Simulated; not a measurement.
# Hybrid functionals on Li+ BF4- in acetonitrile and trimethyl phosphate and ethylene carbonate on GaN(10-10) at 300 K (188 atoms), part 2 of 3

What does exact exchange change in Li+ BF4- in acetonitrile and trimethyl phosphate and ethylene carbonate on GaN(10-10) at 300 K (188 atoms)?

Kohn-Sham DFT, PBE+D3(BJ), PAW (set soft_1), plane waves.

The cell: 50 N, 48 Ga, 22 C, 20 O, 2 P, 40 H, 1 B, 4 F and 1 Li. The network of contacts between molecules at the start is that of the classical potential that made the cell. The Brillouin zone is sampled at Γ only, in a cell whose shortest periodic width is 10 Å.

So far. Step 3 (Functional HSE06+D3(BJ)): Forces differ from the reference by 275 meV/Å r.m.s., 30 % of their size; the pressure by -4.7 GPa and the gap by +1.0 eV. It took 41 s and 41 cycles; the reference's time can't be set against it, since the two runs asked for unlike analyses.

## (4) Functional r2SCAN+D3(BJ) (500 eV)

The meta-GGA r2SCAN uses the kinetic energy density as well as the density and its gradient. Besides, the parameters of the dispersion term change with the functional and the cutoff goes from 420 to 500 eV.

This step: Kohn-Sham DFT, r2SCAN+D3(BJ), PAW (set soft_1), plane waves.

input.yaml reads:

```yaml
crystal:
  lattice:
    - [9.567, 0.0, 0.0]
    - [0.0, 10.37, 0.0]
    - [0.0, 0.0, 22.8133]
  atoms:
    [... the 188 atom lines of step 2 ...]
kpoints:
  mp_grid: { grid: [1, 1, 1] }
hamiltonian:
  xc: r2scan
  dispersion: d3bj
  pseudopotentials: { kind: paw, paw: { folder: soft_1 } }
scf:
  occupations: { method: fermi_dirac, width: 0.025 }
output:
  forces: true
  stress: true
  populations: true
  dos:
    method: { smearing: { sigma: 0.08 } }
    de: 0.1
    projected: { site_lists: { B: [B], C: [C], F: [F], Ga: [Ga], H: [H] } }
  eigenvalues: true
```

On the command line:

```sh
$ dft run input.yaml --threads 32 --pin off --max-ram 143360MiB --backend cuda --events-out ev --progress --plain --runs-dir out
```

The log of the run:

```text
Warning: the engine holds no damping parameters fitted to this dispersion correction and functional, so the run takes those fitted to r2scan beside the three-body term, which d3bj leaves out (hamiltonian.dispersion, under Limitations)
[...]
device memory: the entry about to start is reckoned to put 8.3 GiB on a device that reports 182.5 GiB free
GPU FFT provider: cuFFT
GPU libraries: cuBLAS 13.8.1, cuFFT 12.4.0, cuSOLVER 12.3.2
GPU matrix products: emulated (plane waves: as basis.precision tells), large ones in fixed point in workspaces of 1.00 GiB
Crystal: 188 atoms, lattice volume = 2263.303 Å³
Basis set: ecut = 500 eV, 57505 PW (Γ), exchange–correlation on 288×320×720 points (64 copies of the dense FFT grid, shifted against one another)
Bands: 771, of which v1, the nominal top of the filled ones, is band 583 counted from 1 (582 counted from 0)
Symmetry: 1 space group operations
[...]
k-points: 1
[...]
GPU buffer pool allocated for 1036800 grid points (all kernels)
GPU transforms: local potential: pruned to the plane-wave sphere, on 72×75×180; band sums: pruned to the plane-wave sphere, on 72×80×180
[...]
SCF iter   1: F=—  HF=-226410.432972 eV  |F-HF|=—  |Δ(HF+E_count)|=         —  Δρ=4.15e-1  dr2=1.15e5  dr2_τ=2.44e2  ethr=3.10e-3  ⟨swp⟩=14.0  Hψ=5704  notcnv=0  defer=79
[...]
SCF iter  24: F=—  HF=-223881.449681 eV  |F-HF|=—  |Δ(HF+E_count)|=   1.21e-7  Δρ=3.93e-6  dr2=2.41e-7  dr2_τ=2.59e-8  ethr=1.68e-10  ⟨swp⟩=3.0  Hψ=1305  notcnv=0  defer=178
SCF iter  25: F=-223881.449681 eV  HF=-223881.449681 eV  |F-HF|=2.04e-9  |Δ(HF+E_count)|=   1.75e-8  Δρ=2.09e-6  dr2=5.89e-8  dr2_τ=5.09e-9  ethr=8.58e-12  ⟨swp⟩=31.0  Hψ=8332  notcnv=0
SCF 1 converged in 25 iterations: F = -223881.449681 eV  dr2 = 5.89e-8
[...]
SCF converged after 25 iterations
Free energy (F): -223881.449681 eV
[...]
Internal energy: -223881.449680 eV  (E = F + TS)
E sigma→0 (E₀):  -223881.449680 eV
Entropy (-TS):   -0.000000 eV (-0.000 meV/atom)
Fermi energy:    5.200013 eV
[...]
Σ components = -223881.449681   (vs F -223881.449681, Δ=0.00e0)
--- Forces (eV/Å), atoms counted from 1 ---
[... 188 lines of forces left out ...]
  max |Σ_I F_I| component: 1.10e-3 eV/Å
--- Stress (GPa, compression-positive) ---
       -0.844238       0.149703      -0.207756
        0.149703      -4.955255      -0.057819
       -0.207755      -0.057817      -2.154399
  P = ⅓ Tr σ = -2.6513 GPa (-26.513 kbar)
--- Band table (eV) ---
[... left out ...]
--- Löwdin populations: 188 sites ---
  site symbol       q [e]
[... 188 lines, one an atom, left out ...]
  spilling = 0.005094 (of n_electrons = 1166.000000)
```

Wall time 7.9 s (1 × NVIDIA GB200 with 32 threads of Arm Neoverse V2, shared host); peak memory 2.4 GiB.

That memory is the host's; the program planned up to 8.3 GiB on the GPU.

Notices of the run: dispersion damping borrowed.

Forces differ from the reference by 172 meV/Å r.m.s., 19 % of their size; the pressure by -3.2 GPa and the gap by +0.25 eV. It took 7.9 s and 25 cycles; the reference's time can't be set against it, since the two runs asked for unlike analyses.

## (5) Functional LDA (no dispersion)

LDA has no gradient correction and tends to overbind. Besides, the dispersion term is dropped and the PAW files stay those made for the reference's functional, with frozen core and local potential made anew for this one.

This step: Kohn-Sham DFT, LDA, PAW (set soft_1), plane waves.

Edit input.yaml of step 4 so:

```diff
@@ -10,5 +10,4 @@
 hamiltonian:
-  xc: r2scan
-  dispersion: d3bj
-  pseudopotentials: { kind: paw, paw: { folder: soft_1 } }
+  xc: lda
+  pseudopotentials: { kind: paw, paw: { folder: soft_1 }, xc_functional: pbe }
 scf:
```

The log of the run:

```text
[...]
GPU FFT provider: cuFFT
GPU libraries: cuBLAS 13.8.1, cuFFT 12.4.0, cuSOLVER 12.3.2
[...]
Crystal: 188 atoms, lattice volume = 2263.303 Å³
Basis set: ecut = 420 eV, 44237 PW (Γ)
Bands: 771, of which v1, the nominal top of the filled ones, is band 583 counted from 1 (582 counted from 0)
Symmetry: 1 space group operations
[...]
k-points: 1
[...]
GPU buffer pool allocated for 737280 grid points (all kernels)
GPU transforms: local potential and band sums: pruned to the plane-wave sphere, on 64×72×160
[...]
SCF iter   1: F=—  HF=-221465.547645 eV  |F-HF|=—  |Δ(HF+E_count)|=         —  Δρ=4.49e-1  dr2=1.34e5  ethr=3.10e-3  ⟨swp⟩=14.0  Hψ=5536  notcnv=0  defer=45
[...]
SCF iter  23: F=—  HF=-218704.655850 eV  |F-HF|=—  |Δ(HF+E_count)|=   1.58e-7  Δρ=3.95e-6  dr2=2.49e-7  ethr=1.49e-10  ⟨swp⟩=3.0  Hψ=1335  notcnv=0  defer=182
SCF iter  24: F=-218704.655850 eV  HF=-218704.655850 eV  |F-HF|=3.81e-8  |Δ(HF+E_count)|=   2.51e-8  Δρ=1.63e-6  dr2=5.58e-8  ethr=8.58e-12  ⟨swp⟩=34.0  Hψ=9939  notcnv=0
SCF 1 converged in 24 iterations: F = -218704.655850 eV  dr2 = 5.58e-8
[...]
SCF converged after 24 iterations
Free energy (F): -218704.655850 eV
[...]
Internal energy: -218704.655811 eV  (E = F + TS)
E sigma→0 (E₀):  -218704.655831 eV
Entropy (-TS):   -0.000038 eV (-0.000 meV/atom)
Fermi energy:    4.902457 eV
[...]
Σ components = -218704.655850   (vs F -218704.655850, Δ=0.00e0)
--- Forces (eV/Å), atoms counted from 1 ---
[... 188 lines of forces left out ...]
  max |Σ_I F_I| component: 1.97e-4 eV/Å
--- Stress (GPa, compression-positive) ---
       -2.942920       0.213946      -0.288264
        0.213946      -6.885731      -0.116841
       -0.288264      -0.116841      -4.030437
  P = ⅓ Tr σ = -4.6197 GPa (-46.197 kbar)
--- Band table (eV) ---
[... left out ...]
--- Löwdin populations: 188 sites ---
  site symbol       q [e]
[... 188 lines, one an atom, left out ...]
  spilling = 0.004751 (of n_electrons = 1166.000000)
```

It took 4.9 s on 1 × NVIDIA GB200 with 32 threads; peak memory 1.9 GiB.

That memory is the host's; the program planned up to 7 GiB on the GPU.

Keys that differ from the reference: hamiltonian.dispersion removed, hamiltonian.pseudopotentials.xc_functional = "pbe" and hamiltonian.xc = "lda".

Forces differ from the reference by 238 meV/Å r.m.s., 26 % of their size; the pressure by -5.2 GPa and the gap by -0.017 eV.

## (6) Functional HSE06+D3(BJ), support functions

HSE06 mixes in a quarter of exact exchange at short range, which counters self-interaction, at a higher cost. Besides, the parameters of the dispersion term change with the functional, the program derives a nominal cutoff of 580 eV for this run, against the reference's 420 and the basis becomes support functions.

This step: Kohn-Sham DFT, HSE06+D3(BJ), PAW (set soft_1), localised support functions (medium).

input.yaml, the sections that differ from step 5:

```yaml
hamiltonian:
  xc: hse06
  dispersion: d3bj
  pseudopotentials: { kind: paw, paw: { folder: soft_1 } }
scf:
  occupations: { method: fermi_dirac, width: 0.025 }
  eigensolver: { kind: { support_functions: { accuracy: medium } } }
  mixing: { beta: 0.2 }
  max_iter: 150
output:
  forces: true
  stress: true
  populations: true
  dos:
    method: { smearing: { sigma: 0.08 } }
    de: 0.1
    projected: { site_lists: { B: [B], C: [C], F: [F], Ga: [Ga], H: [H] } }
# crystal, kpoints: as in step 5
```

The log of the run:

```text
Warning: scf.eigensolver.kind.support_functions: disabling space-group detection — the functions' gradient is summed over unrotated k-points, so no spatial operation reduces the k-mesh or symmetrises the density; time reversal is kept, so that k and −k are solved as one point where they differ and the mesh holds both, and exact exchange and, on two spinor components, a DFT+U term hold to it where the run has them: [...]
Warning: basis.ecutwfc = 580 eV, auto-derived: no grid that the accuracy of the support functions lays serves the files at the lower one that their records recommend; a deck with other species or settings can derive another value
settings of this run that can trade accuracy for cost: scf.eigensolver.kind.support_functions [...]
[...]
Crystal: 188 atoms, lattice volume = 2263.303 Å³
Basis set: ecut = 580 eV, 71837 PW (Γ), exchange–correlation on 160×180×360 points (8 copies of the dense FFT grid, shifted against one another)
Bands: 700, of which v1, the nominal top of the filled ones, is band 583 counted from 1 (582 counted from 0)
Symmetry: 1 space group operations
k-points: 1
[...]
SCF iter   2: F=—  HF=-224124.353349 eV  |F-HF|=—  |Δ(HF+E_count)|=    1.96e3  Δρ=2.87e-1  dr2=6.54e4  ethr=1.00e-1
[...]
SCF iter   6: F=—  HF=-223433.610553 eV  |F-HF|=—  |Δ(HF+E_count)|=    4.86e1  Δρ=7.59e-2  dr2=2.07e2  ethr=3.32e-2  κ⁻¹=1.2e-3(r=4)
SCF iter   7: F=—  HF=-223463.523152 eV  |F-HF|=—  |Δ(HF+E_count)|=    2.99e1  Δρ=4.22e-2  dr2=7.51e1  ethr=1.78e-2  κ⁻¹=9.9e-4(r=5)
[...]
SCF iter  31: F=—  HF=-223457.175230 eV  |F-HF|=—  |Δ(HF+E_count)|=   7.17e-4  Δρ=9.78e-6  dr2=2.74e-6  ethr=4.19e-10  κ⁻¹=4.7e-4(r=8)
[...]
SCF iter  33: F=-223457.175243 eV  HF=-223457.175243 eV  |F-HF|=2.93e-7  |Δ(HF+E_count)|=   3.40e-6  Δρ=4.23e-6  dr2=5.64e-7  ethr=1.09e-10
No other occupation of the levels around the gap (1.577 eV) was tried. Of the excitations found among 13 occupied and 13 unoccupied levels over 4.68 eV the one that comes closest to being self-consistent, from an occupied level near N atom 51 (89 % of it band 582) into an unoccupied one near N atom 95 (99 % of it band 583), [...]
SCF 1 converged in 33 iterations: F = -223457.193069 eV  dr2 = 5.64e-7
[...]
output.dos: on the support functions the solved levels are converged up to 6.246 eV from the Fermi level, so that the curves end at 5.724 eV, below the run's highest bands: a larger scf.n_extra_bands or scf.max_iter (beside forces or a stress its default or more) can extend them
SCF converged after 33 iterations
[...]
Free energy (F): -223457.193069 eV
Frozen-core exchange: fock
[...]
Internal energy: -223457.193069 eV  (E = F + TS)
E sigma→0 (E₀):  -223457.193069 eV
Fermi energy:    5.114272 eV
[...]
Σ components = -223457.193069   (vs F -223457.193069, Δ=0.00e0)
--- Forces (eV/Å), atoms counted from 1 ---
[... 188 lines of forces left out ...]
  max |Σ_I F_I| component: 3.98e-3 eV/Å
--- Stress (GPa, compression-positive) ---
       -2.365503       0.210739      -0.274618
        0.210737      -6.646163      -0.063135
       -0.274619      -0.063135      -3.453105
  P = ⅓ Tr σ = -4.1549 GPa (-41.549 kbar)
--- Band table (eV) ---
[... left out ...]
  guard bands above this table: 48 of the run's 700 bands (output.publish_guard_bands: true publishes all)
--- Löwdin populations: 188 sites ---
  site symbol       q [e]
[... 188 lines, one an atom, left out ...]
  spilling = 0.005208 (of n_electrons = 1166.000000)
```

Elapsed: 73 s, on 1 × NVIDIA GB200 with 32 threads; peak memory 4 GiB.

That memory is the host's.

The program notes that the band table was not solved further than the SCF left it and it switched symmetry off.

Keys that differ from the reference: hamiltonian.xc = "hse06", support_functions.accuracy = "medium", scf.max_iter = 150 and scf.mixing.beta = 0.2.

Forces differ from the reference by 278 meV/Å r.m.s., 31 % of their size; the pressure by -4.7 GPa and the gap by +1.0 eV. It took 73 s and 33 cycles; the reference's time can't be set against it, since the two runs asked for unlike analyses. Against plane waves with the same functional the forces differ by 3.8 meV/Å r.m.s.

## (7) Functional PBE0+D3(BJ)

PBE0 mixes in a quarter of exact exchange at all ranges. Besides, the parameters of the dispersion term change with the functional.

This step: Kohn-Sham DFT, PBE0+D3(BJ), PAW (set soft_1), plane waves.

input.yaml, the sections that differ from step 6:

```yaml
hamiltonian:
  xc: pbe0
  dispersion: d3bj
  pseudopotentials: { kind: paw, paw: { folder: soft_1 } }
scf:
  occupations: { method: fermi_dirac, width: 0.025 }
output:
  forces: true
  stress: true
  populations: true
  dos:
    method: { smearing: { sigma: 0.08 } }
    de: 0.1
    projected: { site_lists: { B: [B], C: [C], F: [F], Ga: [Ga], H: [H] } }
  eigenvalues: true
# crystal, kpoints: as in step 6
```

The log of the run:

```text
[...]
Crystal: 188 atoms, lattice volume = 2263.303 Å³
Basis set: ecut = 420 eV, 44237 PW (Γ), exchange–correlation on 128×144×320 points (8 copies of the dense FFT grid, shifted against one another)
Bands: 771, of which v1, the nominal top of the filled ones, is band 583 counted from 1 (582 counted from 0)
Symmetry: 1 space group operations
[...]
k-points: 1
[...]
Exchange kernel: α = 0.2500, full range, Wigner–Seitz truncation, v(0) = 5482.7087 eV·Å³, q-mesh 1×1×1, nearest image of the exchange supercell L = 9.57 Å, pair-density grid 45×50×120, without the augmentation charges, whose exchange is taken in its separable form (sized by the pseudopotential files, [...]
Frozen-core exchange: fock
SCF iter   1: F=—  HF=-223463.835877 eV  |F-HF|=—  |Δ(HF+E_count)|=         —  Δρ=1.37e-2  dr2=2.35e0  ethr=1.69e-8  ⟨swp⟩=20.0  Hψ=6584  notcnv=21  reapply=1
[...]
SCF iter  10: F=-223463.689396 eV  HF=-223463.689412 eV  |F-HF|=1.59e-5  |Δ(HF+E_count)|=   1.25e-4  Δρ=2.62e-5  dr2=7.05e-5  ethr=1.69e-8  ⟨swp⟩=6.0  Hψ=1574  notcnv=0  defer=8
SCF 2 stopped early in 10 iterations: F = -223463.689396 eV  dr2 = 7.05e-5
[...]
hybrid outer 1: dexx = +8.204e-1 eV, tail = 1.58e-3 eV
[...]
Frozen-core exchange: fock
SCF iter   1: F=—  HF=-223463.678409 eV  |F-HF|=—  |Δ(HF+E_count)|=         —  Δρ=6.42e-5  dr2=1.05e-4  ethr=6.79e-7  ⟨swp⟩=18.0  Hψ=2907  notcnv=0  reapply=1
[...]
SCF iter   8: F=-223463.678451 eV  HF=-223463.678451 eV  |F-HF|=3.14e-9  |Δ(HF+E_count)|=   2.44e-9  Δρ=2.83e-7  dr2=3.00e-9  ethr=7.88e-12 (applied; sched 1.17e-12)  ⟨swp⟩=3.0  Hψ=1434  notcnv=0  defer=38
SCF 3 converged in 8 iterations: F = -223463.678451 eV  dr2 = 3.00e-9
[...]
Frozen-core exchange: fock
SCF iter   1: F=—  HF=-223463.678440 eV  |F-HF|=—  |Δ(HF+E_count)|=         —  Δρ=2.00e-6  dr2=9.25e-8  ethr=5.20e-10  ⟨swp⟩=20.0  Hψ=3465  notcnv=12  reapply=1
[...]
SCF iter   3: F=-223463.678440 eV  HF=-223463.678440 eV  |F-HF|=4.05e-9  |Δ(HF+E_count)|=   2.18e-9  Δρ=4.97e-7  dr2=5.62e-9  ethr=7.74e-12 (applied; sched 1.20e-12)  ⟨swp⟩=5.0  Hψ=1477  notcnv=0  defer=23
SCF 4 converged in 3 iterations: F = -223463.678440 eV  dr2 = 5.62e-9
[...]
Free energy (F): -223463.678440 eV
Frozen-core exchange: fock
[...]
Internal energy: -223463.678440 eV  (E = F + TS)
E sigma→0 (E₀):  -223463.678440 eV
Fermi energy:    5.086015 eV
[...]
Σ components = -223463.678440   (vs F -223463.678440, Δ=-2.91e-11)
--- Forces (eV/Å), atoms counted from 1 ---
[... 188 lines of forces left out ...]
  max |Σ_I F_I| component: 1.48e-4 eV/Å
--- Stress (GPa, compression-positive) ---
       -2.328247       0.210511      -0.271548
        0.210512      -6.589749      -0.064113
       -0.271546      -0.064111      -3.448671
  P = ⅓ Tr σ = -4.1222 GPa (-41.222 kbar)
--- Band table (eV) ---
[... left out ...]
--- Löwdin populations: 188 sites ---
  site symbol       q [e]
[... 188 lines, one an atom, left out ...]
  spilling = 0.005198 (of n_electrons = 1166.000000)
```

Run time: 41 s. Hardware: 1 × NVIDIA GB200 with 32 threads; peak memory 12 GiB.

That memory is the host's.

Forces differ from the reference by 279 meV/Å r.m.s., 31 % of their size; the pressure by -4.7 GPa and the gap by +1.8 eV. It took 41 s and 43 cycles; the reference's time can't be set against it, since the two runs asked for unlike analyses.

## (8) Functional PBEsol+D3(BJ)

PBEsol restores the gradient expansion of exchange for slowly varying densities and usually gives shorter bonds in solids than PBE. Besides, the parameters of the dispersion term change with the functional and the PAW files stay those made for the reference's functional, with frozen core and local potential made anew for this one.

This step: Kohn-Sham DFT, PBEsol+D3(BJ), PAW (set soft_1), plane waves.

Edit input.yaml of step 7 so:

```diff
@@ -10,5 +10,5 @@
 hamiltonian:
-  xc: pbe0
+  xc: pbesol
   dispersion: d3bj
-  pseudopotentials: { kind: paw, paw: { folder: soft_1 } }
+  pseudopotentials: { kind: paw, paw: { folder: soft_1 }, xc_functional: pbe }
 scf:
```

The log of the run:

```text
[...]
GPU FFT provider: cuFFT
GPU libraries: cuBLAS 13.8.1, cuFFT 12.4.0, cuSOLVER 12.3.2
[...]
Crystal: 188 atoms, lattice volume = 2263.303 Å³
Basis set: ecut = 420 eV, 44237 PW (Γ), exchange–correlation on 128×144×320 points (8 copies of the dense FFT grid, shifted against one another)
Bands: 771, of which v1, the nominal top of the filled ones, is band 583 counted from 1 (582 counted from 0)
Symmetry: 1 space group operations
[...]
k-points: 1
[...]
GPU buffer pool allocated for 737280 grid points (all kernels)
[...]
SCF iter   1: F=—  HF=-223689.751997 eV  |F-HF|=—  |Δ(HF+E_count)|=         —  Δρ=4.44e-1  dr2=1.32e5  ethr=3.10e-3  ⟨swp⟩=14.0  Hψ=5532  notcnv=0  defer=87
[...]
SCF iter  23: F=—  HF=-220951.587170 eV  |F-HF|=—  |Δ(HF+E_count)|=   1.72e-7  Δρ=3.92e-6  dr2=2.71e-7  ethr=8.33e-11  ⟨swp⟩=3.0  Hψ=1277  notcnv=0  defer=182
SCF iter  24: F=-220951.587170 eV  HF=-220951.587170 eV  |F-HF|=2.57e-8  |Δ(HF+E_count)|=   2.41e-8  Δρ=1.64e-6  dr2=5.47e-8  ethr=8.58e-12  ⟨swp⟩=31.0  Hψ=8514  notcnv=0
SCF 1 converged in 24 iterations: F = -220951.587170 eV  dr2 = 5.47e-8
[...]
SCF converged after 24 iterations
Free energy (F): -220951.587170 eV
[...]
Internal energy: -220951.587129 eV  (E = F + TS)
E sigma→0 (E₀):  -220951.587150 eV
Entropy (-TS):   -0.000041 eV (-0.000 meV/atom)
Fermi energy:    5.163976 eV
[...]
Σ components = -220951.587170   (vs F -220951.587170, Δ=0.00e0)
--- Forces (eV/Å), atoms counted from 1 ---
[... 188 lines of forces left out ...]
  max |Σ_I F_I| component: 6.44e-5 eV/Å
--- Stress (GPa, compression-positive) ---
       -0.716495       0.158952      -0.234587
        0.158952      -4.762301      -0.117682
       -0.234586      -0.117681      -1.990753
  P = ⅓ Tr σ = -2.4898 GPa (-24.898 kbar)
--- Band table (eV) ---
[... left out ...]
--- Löwdin populations: 188 sites ---
  site symbol       q [e]
[... 188 lines, one an atom, left out ...]
  spilling = 0.004864 (of n_electrons = 1166.000000)
```

The job ended after 4.9 s (1 × NVIDIA GB200 with 32 threads; peak memory 1.7 GiB; 13 s of CPU time).

That memory is the host's; the program planned up to 6.9 GiB on the GPU.

Keys that differ from the reference: hamiltonian.pseudopotentials.xc_functional = "pbe" and hamiltonian.xc = "pbesol".

Forces differ from the reference by 112 meV/Å r.m.s., 12 % of their size; the pressure by -3.0 GPa and the gap by -0.020 eV.

[end of part 2 of 3]

[Logs are printed without paths, hosts, clocks, repeated set-up lines and the standing remarks that a program may print on its own settings, such as how far it seeks lower states.]

[Hosts, paths, dates, database ids (printed as entryN), source tags and the programs' standing remarks are cut or masked in the printed files.]
